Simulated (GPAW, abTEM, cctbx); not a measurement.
## V3Pt: the scripts behind a bonding study

Short scripts, each with its output. The structure was built from the Cu3Au structure type, with a starting volume within about 10 % of a database entry's, and then relaxed; it need not be the stable form.

**1. Build the all-electron density and subtract free atoms**

```text
cell
1.0
     3.836905180    0.000000000    0.000000000
     0.000000000    3.836905180    0.000000000
     0.000000000    0.000000000    3.836905180
Pt V
1 3
Direct
0.000000000 0.000000000 0.000000000
0.000000000 0.500000000 0.500000000
0.500000000 0.000000000 0.500000000
0.500000000 0.500000000 0.000000000
```

```python
import numpy as np
from ase.io import read
from ase.units import Bohr
from gpaw import GPAW, PW, FermiDirac
from gpaw.calculator import GPAW as OldGPAW
from gpaw.mpi import serial_comm, world
from scipy.special import erfc
from scipy.spatial import cKDTree

atoms = read("cell.vasp")
atoms.set_initial_magnetic_moments([0, 2, 2, 2])
atoms.calc = GPAW(mode=PW(450), xc="PBE", kpts={"size": (6, 6, 6), "gamma": True},
                 occupations=FermiDirac(0.1), maxiter=120, symmetry={"tolerance": 1e-5}, txt="scf.txt")
atoms.get_potential_energy()
rho = atoms.calc.get_all_electron_density(gridrefinement=2)
moments = atoms.get_magnetic_moments() if atoms.calc.get_number_of_spins() == 2 else np.zeros(len(atoms))
total = atoms.get_magnetic_moment() if moments.any() else 0.0
if world.rank == 0:
    free = OldGPAW(mode=PW(450), xc="PBE", txt=None, communicator=serial_comm)
    neutral = atoms.copy()
    neutral.set_initial_magnetic_moments(None)
    free.initialize(neutral)
    free.set_positions(neutral)
    drho = rho - free.get_all_electron_density(gridrefinement=2)
    # GPAW starts from confined atoms: exchange their smooth part for that of the datasets' free atoms
    h = np.stack(np.meshgrid(*[np.fft.fftfreq(n, 1 / n) for n in drho.shape], indexing="ij"), -1)
    gabs = np.linalg.norm(h @ atoms.cell.reciprocal(), axis=-1)
    tails = np.fft.fftn(free.get_pseudo_density(gridrefinement=2))
    g, form, v0 = np.linspace(0, gabs.max(), 1500), {}, 0
    for e in set(atoms.symbols):
        idx = atoms.symbols.search(e)
        d = free.setups[idx[0]].data
        r, w = d.rgd.r_g * Bohr, d.rgd.r_g**2 * d.rgd.dr_g
        j0 = np.sinc(2 * g[:, None] * r)
        smooth = sum(f * p**2 for f, p in zip(d.f_j, d.phit_jg)) + np.sqrt(4 * np.pi) * d.nct_g
        full = sum(f * p**2 for f, p in zip(d.f_j, d.phi_jg)) + np.sqrt(4 * np.pi) * d.nc_g
        phase = sum(np.exp(-2j * np.pi * h @ s) for s in atoms.get_scaled_positions()[idx])
        tails -= np.interp(gabs, g, j0 @ (smooth * w)) * phase * drho.size / atoms.get_volume()
        form[e] = j0 @ (full * w)
        v0 += 2 * np.pi / 3 * 14.3996 * (full * w * r**2).sum() * len(idx)  # V A^3
    tails *= 0.5 * erfc((gabs - 1.8) / 0.25)  # the tails differ at long wavelengths alone
    drho += np.fft.ifftn(tails).real  # crystal minus superposed spherical free atoms
    np.save("drho.npy", drho)
    dv = atoms.get_volume() / drho.size
    print("grid", drho.shape, " electrons %.3f" % (rho.sum() * dv), " moved by bonding %.3f e" % (abs(drho).sum() * dv / 2))
    pts = np.indices(drho.shape).reshape(3, -1).T / drho.shape @ atoms.cell
    shifts = (np.indices((3, 3, 3)).reshape(3, -1).T - 1) @ atoms.cell
    images = (atoms.positions[None] + shifts[:, None]).reshape(-1, 3)
    dist, idx = cKDTree(images).query(pts, k=4)
    out = drho.ravel()[dist[:, 0] > 0.5]
    print("deformation density beyond 0.5 A of the nuclei: max %.3f, min %.3f e/A^3" % (out.max(), out.min()))
    tie = dist < dist[:, :1] + 1e-4
    q = -np.bincount((idx % len(atoms))[tie], (drho.ravel()[:, None] / tie.sum(1, keepdims=True) * tie)[tie], len(atoms)) * dv
    print("atom        x       y       z   Voronoi charge  moment")
    for a, s, c, m in zip(atoms, atoms.get_scaled_positions(), q, moments):
        print("%-2s%-3d %7.4f %7.4f %7.4f %10.3f %10.2f" % (a.symbol, a.index + 1, *s, c, m))
    np.savez("free.npz", g=g, **form)
    print("mean inner potential of superposed free atoms %.3f V" % (v0 / atoms.get_volume()))
    print("total magnetic moment %.3f muB" % total)
```

```console
$ OMP_NUM_THREADS=1 mpirun -n 4 gpaw python run.py > gpaw.log
```

```text
grid (40, 40, 40)  electrons 147.000  moved by bonding 1.017 e
deformation density beyond 0.5 A of the nuclei: max 0.108, min -0.227 e/A^3
atom        x       y       z   Voronoi charge  moment
Pt1    0.0000  0.0000  0.0000      0.188       0.00
V 2    0.0000  0.5000  0.5000     -0.063      -0.00
V 3    0.5000  0.0000  0.5000     -0.063      -0.00
V 4    0.5000  0.5000  0.0000     -0.063      -0.00
mean inner potential of superposed free atoms 29.252 V
total magnetic moment 0.000 muB
```

Time: 34 s on 4 cores of Arm Neoverse N1 (shared host), peak memory 0.75 GiB.

**2. Fourier-transform the difference**

```python
from cctbx import adptbx, crystal, miller, xray
from cctbx.eltbx import tiny_pse
import numpy as np

cs = crystal.symmetry(unit_cell=(3.8369, 3.8369, 3.8369, 90, 90, 90), space_group_symbol='Hall: -P 4 2 3')  # Pm-3m
atoms = [  # label, site, U (iso, or U11 U22 U33 U12 U13 U23 in A^2), occupancy
    ("Pt1", (0, 0, 0), 0.0000, 1),
    ("V1", (0, 0.5, 0.5), 0.0000, 1),
]
xs = xray.structure(crystal_symmetry=cs)
for label, site, u, occ in atoms:
    u = adptbx.u_cif_as_u_star(cs.unit_cell(), u) if isinstance(u, tuple) else u
    xs.add_scatterer(xray.scatterer(label, site=site, u=u, occupancy=occ))
xs.scattering_type_registry(table="wk1995")
drho = np.load("drho.npy")
T = np.array([[1, 0, 0], [0, 1, 0], [0, 0, 1]])  # conventional axes in terms of the primitive ones
dF = np.fft.ifftn(drho) * 56.48631  # electrons a conventional cell, indexed by primitive hkl
ms = miller.build_set(cs, anomalous_flag=False, d_min=0.9).sort("resolution")
iam = ms.structure_factors_from_scatterers(xs, algorithm="direct").f_calc()
p1 = xs.expand_to_p1()
z = np.array([tiny_pse.table(sc.scattering_type).atomic_number() for sc in p1.scatterers()])
x = np.array(p1.sites_frac())
free = np.load("free.npz")
print("static structure factors of the conventional cell: F in electrons, V (Mott-Bethe) in volts")
print("   h  k  l      d  |F| table  |F| free   |F| DFT   change   |V| free  |V| DFT  change %")
for h, d, table in list(zip(ms.indices(), ms.d_spacings().data(), iam.data()))[:16]:
    df = dF[tuple(np.rint(np.linalg.solve(T, h)).astype(int))]
    phase = np.exp(2j * np.pi * x @ h)
    f = sum(np.interp(1 / d, free["g"], free[sc.scattering_type]) * p for sc, p in zip(p1.scatterers(), phase))
    fz = (z * phase).sum()
    c = 14.3996 * d * d / (np.pi * cs.unit_cell().volume())
    v0, v1 = abs(fz - f) * c, abs(fz - f - df) * c
    print("%4d%3d%3d %7.4f %9.3f %9.3f %9.3f %8.3f %9.3f %8.3f %8s" % (h + (d, abs(table), abs(f), abs(f + df), abs(f + df) - abs(f), v0, v1, "%.1f" % (100 * (v1 / v0 - 1)) if v0 > 0.02 else "-")))
```

```console
$ python run.py
```

```text
static structure factors of the conventional cell: F in electrons, V (Mott-Bethe) in volts
   h  k  l      d  |F| table  |F| free   |F| DFT   change   |V| free  |V| DFT  change %
   0  1  0  3.8369    52.540    52.473    52.211   -0.262     3.019    3.332     10.4
   0  1  1  2.7131    50.043    50.064    49.943   -0.121     2.948    3.020      2.4
   1  1  1  2.2152   112.827   112.573   112.052   -0.521    13.709   13.916      1.5
   0  2  0  1.9184   106.962   106.736   106.127   -0.609    12.025   12.207      1.5
   0  2  1  1.7159    44.969    44.936    44.891   -0.045     2.404    2.415      0.4
   1  2  1  1.5664    43.741    43.691    43.620   -0.071     2.252    2.266      0.6
   0  2  2  1.3565    90.662    90.603    90.618    0.015     8.421    8.419     -0.0
   1  2  2  1.2790    40.737    40.696    40.740    0.045     1.899    1.893     -0.3
   0  3  0  1.2790    40.737    40.696    40.740    0.045     1.899    1.893     -0.3
   0  3  1  1.2133    39.896    39.864    39.988    0.124     1.808    1.793     -0.8
   1  3  1  1.1569    82.557    82.603    82.567   -0.036     6.993    6.997      0.1
   2  2  2  1.1076    80.344    80.415    80.541    0.126     6.628    6.616     -0.2
   0  3  2  1.0642    37.702    37.688    37.742    0.054     1.591    1.586     -0.3
   1  3  2  1.0255    37.058    37.043    37.116    0.072     1.532    1.526     -0.4
   0  4  0  0.9592    73.212    73.318    73.143   -0.175     5.501    5.514      0.2
   2  3  2  0.9306    35.313    35.288    35.315    0.027     1.385    1.383     -0.1
```

Time: 0.52 s on 1 core of Arm Neoverse N1 (shared host), peak memory 0.07 GiB.

**3. Propagate a plane wave with and without the bonding term**

```python
import abtem
import numpy as np
from ase.build import make_supercell
from ase.io import read

abtem.config.set({"dask.lazy": False, "fft": "fftw", "diagnostics.progress_bar": False})
M = [[0, 0, -1], [-1, 1, 0], [1, 1, 0]]  # rows: x, y and beam direction in the primitive cell's axes
unit = make_supercell(read("cell.vasp"), M)
unit.set_cell(list(unit.cell.lengths()) + [90, 90, 90], scale_atoms=True)
unit.positions[:, 2] += 0.6783  # keeps atomic planes off the slice boundaries
unit.wrap()
slab = unit * (2, 2, 72)
print(slab.get_chemical_formula(), "| box %.2f x %.2f x %.2f A" % tuple(slab.cell.lengths()))

# change of the potential by bonding, from the DFT deformation density (Poisson's equation term by term)
drho = np.load("drho.npy")
prim = read("cell.vasp")
h = np.stack(np.meshgrid(*[np.fft.fftfreq(n, 1 / n) for n in drho.shape], indexing="ij"), -1).reshape(-1, 3).astype(int)
g2 = ((h @ prim.cell.reciprocal()) ** 2).sum(1)
keep = (g2 > 0) & (g2 < 2.5**2)
shape = (110, 156, 32)
vg = np.zeros(shape, complex)
hm = h[keep] @ np.array(M).T
move = np.exp(-2j * np.pi * hm[:, 2] * (0.6783 / unit.cell[2, 2] - 0.5 / shape[2]))  # the same shift, sampled at mid-points
vg[tuple(hm.T % np.array(shape)[:, None])] = -14.3996 / np.pi * (np.fft.fftn(drho).ravel() / drho.size)[keep] / g2[keep] * move
dV = np.fft.ifftn(vg).real * vg.size
dV = dV.reshape(110, 156, 4, 8).mean(3) * unit.cell[2, 2] / 4  # V A, projected in each slice
dV = np.tile(dV.transpose(2, 0, 1), (72, 2, 2))


def build(atoms):
    p = abtem.Potential(atoms, gpts=(220, 312), slice_thickness=[slab.cell[2, 2] / 288] * 288,
                        parametrization="lobato", projection="infinite", exit_planes=24).build()
    p.array[:] += BONDING * dV
    return p


sigmas = {'Pt': 0.052, 'V': 0.066}  # r.m.s. displacement along each axis, A
u = np.array([sigmas[s] for s in slab.symbols])[:, None]
rng = np.random.default_rng(742)


def potentials():
    for _ in range(3):  # frozen phonons, one configuration at a time
        atoms = slab.copy()
        atoms.positions += u * rng.standard_normal((len(atoms), 3))
        atoms.wrap()
        yield build(atoms)


for label, BONDING in (("IAM", 0.0), ("DFT", 1.0)):
    print("=====", label)
    rng = np.random.default_rng(742)  # the same displacements for both
    potential = build(slab)
    print("grid", potential.gpts, "slices", potential.num_slices)
    thickness = potential.exit_thicknesses
    wave = abtem.PlaneWave(energy=300000)
    dp = np.mean([wave.multislice(p).diffraction_patterns(max_angle="valid").array for p in potentials()], axis=0)
    hkl = [(0, 0, 0), (0, 0, 1), (1, -1, 0), (1, -1, 1), (0, 0, 2), (1, -1, 2), (2, -2, 0)]
    nx, ny = dp.shape[-2:]
    print("intensity of each beam, fraction of the incident wave")
    print("  t (A)" + "".join("%9s" % " ".join(map(str, h)) for h in hkl) + "  diffuse    total")
    grid = np.zeros((nx, ny), bool)
    grid[nx // 2 % 2::2, ny // 2 % 2::2] = True
    for t, a in list(zip(thickness, dp))[1:]:
        idx = [np.rint(np.array(M) @ np.linalg.solve([[1, 0, 0], [0, 1, 0], [0, 0, 1]], h)).astype(int) for h in hkl]
        print("%7.1f" % t + "".join("%9.5f" % a[nx // 2 + i[0] * 2, ny // 2 + i[1] * 2] for i in idx) + "%9.4f%9.4f" % (a[~grid].sum(), a.sum()))
```

```console
$ python run.py
```

```text
Pt576V1728 | box 7.67 x 10.85 x 390.69 A
===== IAM
grid (220, 312) slices 288
intensity of each beam, fraction of the incident wave
  t (A)    0 0 0    0 0 1   1 -1 0   1 -1 1    0 0 2   1 -1 2   2 -2 0  diffuse    total
   32.6  0.71899  0.00224  0.00220  0.01655  0.01271  0.00224  0.00614   0.0331   0.9960
   65.1  0.62549  0.01487  0.01263  0.01311  0.01052  0.00349  0.00873   0.0620   0.9930
   97.7  0.70947  0.01868  0.01263  0.00791  0.00148  0.00039  0.00300   0.0911   0.9888
  130.2  0.54583  0.01050  0.00736  0.01893  0.00594  0.00414  0.00776   0.1148   0.9845
  162.8  0.39262  0.03936  0.02919  0.00864  0.00470  0.00411  0.01374   0.1481   0.9799
  195.3  0.40018  0.06741  0.03356  0.00478  0.00053  0.00134  0.00606   0.1781   0.9748
  227.9  0.32002  0.05747  0.02111  0.00752  0.00338  0.00624  0.00607   0.2041   0.9700
  260.5  0.20818  0.08485  0.03551  0.00394  0.00816  0.00427  0.00416   0.2323   0.9649
  293.0  0.18746  0.11819  0.03657  0.00121  0.00448  0.00215  0.00038   0.2563   0.9597
  325.6  0.15106  0.09918  0.02055  0.00471  0.00754  0.00588  0.00036   0.2802   0.9544
  358.1  0.08191  0.10758  0.02535  0.00773  0.01230  0.00326  0.00094   0.3028   0.9491
  390.7  0.05167  0.13081  0.02043  0.00410  0.00613  0.00150  0.00213   0.3255   0.9431
===== DFT
grid (220, 312) slices 288
intensity of each beam, fraction of the incident wave
  t (A)    0 0 0    0 0 1   1 -1 0   1 -1 1    0 0 2   1 -1 2   2 -2 0  diffuse    total
   32.6  0.71701  0.00195  0.00217  0.01679  0.01280  0.00230  0.00611   0.0332   0.9960
   65.1  0.61636  0.01708  0.01251  0.01345  0.01052  0.00330  0.00902   0.0624   0.9930
   97.7  0.68812  0.02292  0.01335  0.00941  0.00192  0.00037  0.00312   0.0921   0.9886
  130.2  0.51376  0.01469  0.00772  0.02091  0.00659  0.00424  0.00801   0.1175   0.9840
  162.8  0.35566  0.04872  0.02977  0.00946  0.00454  0.00423  0.01382   0.1523   0.9791
  195.3  0.35154  0.08095  0.03506  0.00581  0.00056  0.00154  0.00588   0.1832   0.9739
  227.9  0.26344  0.07046  0.02172  0.00843  0.00390  0.00700  0.00589   0.2109   0.9688
  260.5  0.15554  0.10086  0.03530  0.00422  0.00810  0.00493  0.00367   0.2403   0.9635
  293.0  0.13183  0.13481  0.03621  0.00158  0.00447  0.00280  0.00022   0.2647   0.9581
  325.6  0.09353  0.11165  0.01963  0.00555  0.00809  0.00676  0.00048   0.2897   0.9526
  358.1  0.03689  0.11815  0.02299  0.00846  0.01251  0.00366  0.00062   0.3130   0.9472
  390.7  0.01592  0.13813  0.01792  0.00478  0.00658  0.00179  0.00163   0.3358   0.9411
```

Time: 42 s.

**4. Image through focus**

```python
import abtem
import numpy as np
from ase.build import make_supercell
from ase.io import read

abtem.config.set({"dask.lazy": False, "fft": "fftw", "diagnostics.progress_bar": False})
M = [[0, 0, -1], [-1, 1, 0], [1, 1, 0]]  # rows: x, y and beam direction in the primitive cell's axes
unit = make_supercell(read("cell.vasp"), M)
unit.set_cell(list(unit.cell.lengths()) + [90, 90, 90], scale_atoms=True)
unit.positions[:, 2] += 0.6783  # keeps atomic planes off the slice boundaries
unit.wrap()
slab = unit * (3, 2, 12)
print(slab.get_chemical_formula(), "| box %.2f x %.2f x %.2f A" % tuple(slab.cell.lengths()))

# change of the potential by bonding, from the DFT deformation density (Poisson's equation term by term)
drho = np.load("drho.npy")
prim = read("cell.vasp")
h = np.stack(np.meshgrid(*[np.fft.fftfreq(n, 1 / n) for n in drho.shape], indexing="ij"), -1).reshape(-1, 3).astype(int)
g2 = ((h @ prim.cell.reciprocal()) ** 2).sum(1)
keep = (g2 > 0) & (g2 < 2.5**2)
shape = (48, 68, 32)
vg = np.zeros(shape, complex)
hm = h[keep] @ np.array(M).T
move = np.exp(-2j * np.pi * hm[:, 2] * (0.6783 / unit.cell[2, 2] - 0.5 / shape[2]))  # the same shift, sampled at mid-points
vg[tuple(hm.T % np.array(shape)[:, None])] = -14.3996 / np.pi * (np.fft.fftn(drho).ravel() / drho.size)[keep] / g2[keep] * move
dV = np.fft.ifftn(vg).real * vg.size
dV = dV.reshape(48, 68, 4, 8).mean(3) * unit.cell[2, 2] / 4  # V A, projected in each slice
dV = np.tile(dV.transpose(2, 0, 1), (12, 3, 2))


def build(atoms):
    p = abtem.Potential(atoms, gpts=(144, 136), slice_thickness=[slab.cell[2, 2] / 48] * 48,
                        parametrization="lobato", projection="infinite", exit_planes=16).build()
    p.array[:] += BONDING * dV
    return p


sigmas = {'Pt': 0.052, 'V': 0.066}  # r.m.s. displacement along each axis, A
u = np.array([sigmas[s] for s in slab.symbols])[:, None]
rng = np.random.default_rng(742)


def potentials():
    for _ in range(2):  # frozen phonons, one configuration at a time
        atoms = slab.copy()
        atoms.positions += u * rng.standard_normal((len(atoms), 3))
        atoms.wrap()
        yield build(atoms)


for label, BONDING in (("IAM", 0.0), ("DFT", 1.0)):
    print("=====", label)
    rng = np.random.default_rng(742)  # the same displacements for both
    potential = build(slab)
    print("grid", potential.gpts, "slices", potential.num_slices)
    thickness = potential.exit_thicknesses
    columns = [  # name, x, y (A)
        ("PtV", 0.000, 0.000),
        ("V2", 1.918, 1.357),
        ("void", 0.480, 1.357),
    ]
    waves = [abtem.PlaneWave(energy=300000).multislice(p) for p in potentials()]
    stack = []
    for defocus in [-30.0, 10.0, 50.0, 90.0, 170.0]:
        ctf = abtem.CTF(energy=300000, Cs=100000, defocus=defocus, focal_spread=40, semiangle_cutoff=35)
        ims = [w.apply_ctf(ctf).intensity() for w in waves]
        im = sum(ims[1:], ims[0]) / len(ims)
        a = im.array.reshape(len(thickness), 3, -1, 2, im.array.shape[-1] // 2).mean(axis=(1, 3))
        a = a / im.array[0].mean()
        stack.append(a)
        print("defocus %.0f A: intensity at the columns, vacuum = 1" % defocus)
        print("  t (A)     min     max" + "".join("%10s" % c[0][:9] for c in columns))
        for t, b in list(zip(thickness, a))[1:]:
            at = [b[round(x / im.sampling[0]) % b.shape[0], round(y / im.sampling[1]) % b.shape[1]] for _, x, y in columns]
            print("%7.1f %7.3f %7.3f" % (t, b.min(), b.max()) + "".join("%10.3f" % v for v in at))
    print("Scherzer defocus %.0f A, point resolution %.2f A" % (ctf.scherzer_defocus, ctf.point_resolution))
    np.save(label + "_hrtem.npy", np.array(stack))
```

```console
$ python run.py
```

```text
Pt144V432 | box 11.51 x 10.85 x 65.11 A
===== IAM
grid (144, 136) slices 48
defocus -30 A: intensity at the columns, vacuum = 1
  t (A)     min     max       PtV        V2      void
   21.7   0.472   2.044     1.212     2.044     1.150
   43.4   0.210   1.701     0.999     1.701     0.869
   65.1   0.037   2.097     2.097     0.396     0.762
defocus 10 A: intensity at the columns, vacuum = 1
  t (A)     min     max       PtV        V2      void
   21.7   0.141   1.113     0.266     0.988     0.978
   43.4   0.061   1.114     0.419     0.930     0.919
   65.1   0.092   1.062     0.719     0.653     0.802
defocus 50 A: intensity at the columns, vacuum = 1
  t (A)     min     max       PtV        V2      void
   21.7   0.016   1.284     0.184     0.016     1.273
   43.4   0.026   1.326     0.711     0.767     1.290
   65.1   0.119   1.896     0.119     1.888     1.310
defocus 90 A: intensity at the columns, vacuum = 1
  t (A)     min     max       PtV        V2      void
   21.7   0.183   1.841     0.505     0.212     1.797
   43.4   0.136   1.824     0.470     0.769     1.588
   65.1   0.111   1.829     0.136     1.519     1.754
defocus 170 A: intensity at the columns, vacuum = 1
  t (A)     min     max       PtV        V2      void
   21.7   0.550   1.859     0.796     0.892     0.852
   43.4   0.209   2.228     1.243     0.930     0.795
   65.1   0.250   1.915     0.771     1.812     0.734
Scherzer defocus 54 A, point resolution 0.60 A
===== DFT
grid (144, 136) slices 48
defocus -30 A: intensity at the columns, vacuum = 1
  t (A)     min     max       PtV        V2      void
   21.7   0.475   2.058     1.227     2.058     1.140
   43.4   0.209   1.698     1.062     1.698     0.852
   65.1   0.039   2.181     2.181     0.379     0.736
defocus 10 A: intensity at the columns, vacuum = 1
  t (A)     min     max       PtV        V2      void
   21.7   0.140   1.111     0.267     0.990     0.977
   43.4   0.059   1.112     0.438     0.926     0.916
   65.1   0.097   1.059     0.745     0.637     0.795
defocus 50 A: intensity at the columns, vacuum = 1
  t (A)     min     max       PtV        V2      void
   21.7   0.016   1.293     0.182     0.016     1.281
   43.4   0.027   1.337     0.697     0.774     1.299
   65.1   0.119   1.896     0.119     1.886     1.321
defocus 90 A: intensity at the columns, vacuum = 1
  t (A)     min     max       PtV        V2      void
   21.7   0.179   1.852     0.489     0.207     1.806
   43.4   0.138   1.842     0.444     0.767     1.604
   65.1   0.099   1.834     0.132     1.499     1.771
defocus 170 A: intensity at the columns, vacuum = 1
  t (A)     min     max       PtV        V2      void
   21.7   0.554   1.875     0.789     0.909     0.849
   43.4   0.214   2.246     1.187     0.946     0.810
   65.1   0.214   1.891     0.722     1.860     0.729
Scherzer defocus 54 A, point resolution 0.60 A
```

Time: 8.8 s.

[Outputs are excerpts: Python notices, other lines and further rows are left out; steps that failed or that the build refused (PBEsol, TPSS) are not shown.]

[Logs are printed without paths, hosts, clocks, repeated set-up lines and the standing remarks that a program may print on its own settings, such as how far it seeks lower states.]
